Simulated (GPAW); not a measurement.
# Fe chain with CO on top of one atom: current against bias, fitted and tested on a withheld row

System: Fe chain with CO on top of one atom, 13 Fe, 1 C and 1 O in the cell. Cell as run: a = 9.000, b = 9.000, c = 29.380 Å, angles 90.0, 90.0, 90.0°, 15 atoms. From the study “Ballistic transport through a Fe chain with CO on top of one atom, from relaxation to T(E)”.

Method: GPAW LCAO, PAW setups; relaxation of the junction within the symmetry of its start, lead ends held; GPAW LCAO, PAW setups; Landauer transmission from Green's functions with principal layers (ASE), zero bias (GPAW 26.7.0). Settings shared by all rows: DZP basis, PBE, grid spacing 0.18 Å, smearing width 0.1 eV, energies (-2, 2, 0.025) eV, broadening 0.0001 eV, 1×1×3 SCF mesh, 17 k-points along the leads, period 6.78 Å, temperature 300 K, collinear spin, starting moments on Fe, summing to 39 μB. The leads kept an estimated spacing and the cell its length, so the junction may be under some tension or compression. The geometry comes from the orbital basis, which tends to overbind, and kept the symmetry of the start, so a structure of lower symmetry may lie lower. The currents use the zero-bias T(E) throughout, which holds only while the bias is small against the distance to the nearest feature. One magnetic start was tried; another order may lie lower.

Current through one cell, from the zero-bias transmission. not self-consistent under bias; the bias window is split evenly.

Computed values, one withheld:

| bias (V) | current (μA) |
| --- | --- |
| 0.1 | 10.9 |
| 0.2 | 22.4 |
| 0.5 | 60.6 |
| 1 | 129.6 |
| 1.5 | ? |
| 2 | 244.8 |

Q: Choose a law, fit it, and give the withheld current (bias = 1.5 V).

**Law.** With a transmission fixed at zero bias and a window split evenly, the current is odd in the bias: the first term is the conductance and the next ones follow the change of the transmission across the window. In symbols, I = c1 V + c3 V³ + c5 V⁵, with current in μA.

**Fit.** Least squares on 5 rows gives c1 = 115.586, c3 = 18.241 and c5 = -4.1344.

| bias (V) | computed | fit | computed − fit |
| --- | --- | --- | --- |
| 0.1 | 10.9 | 11.58 | -0.68 |
| 0.2 | 22.4 | 23.26 | -0.86 |
| 0.5 | 60.6 | 59.94 | 0.66 |
| 1 | 129.6 | 129.69 | -0.09 |
| 2 | 244.8 | 244.80 | 0.00 |

In this fit the linear term is a conductance of 1.49 G₀ (G₀ = 77.48 μS).

**Prediction.** At bias = 1.5 V the law predicts 203.55 μA. The computed value is 191.5 μA, 12.05 below the prediction (5.9 % of it). The row lies between fitted rows, so this is an interpolation. The miss is 21 times the rms residual of the fit, 0.57.

So the prediction fails: the law follows the fitted rows but not this one.

The run (GPAW, transmission, PBE, LCAO, spin-polarised, Fe13CO, 15 atoms, k-mesh 1×1×3, basis dzp, transverse mesh 1×1) took 8.6 min on 1 thread of Arm Neoverse V1, shared host.

[Hosts, paths, dates, database ids (printed as entryN), source tags and the programs' standing remarks are cut or masked in the printed files.]
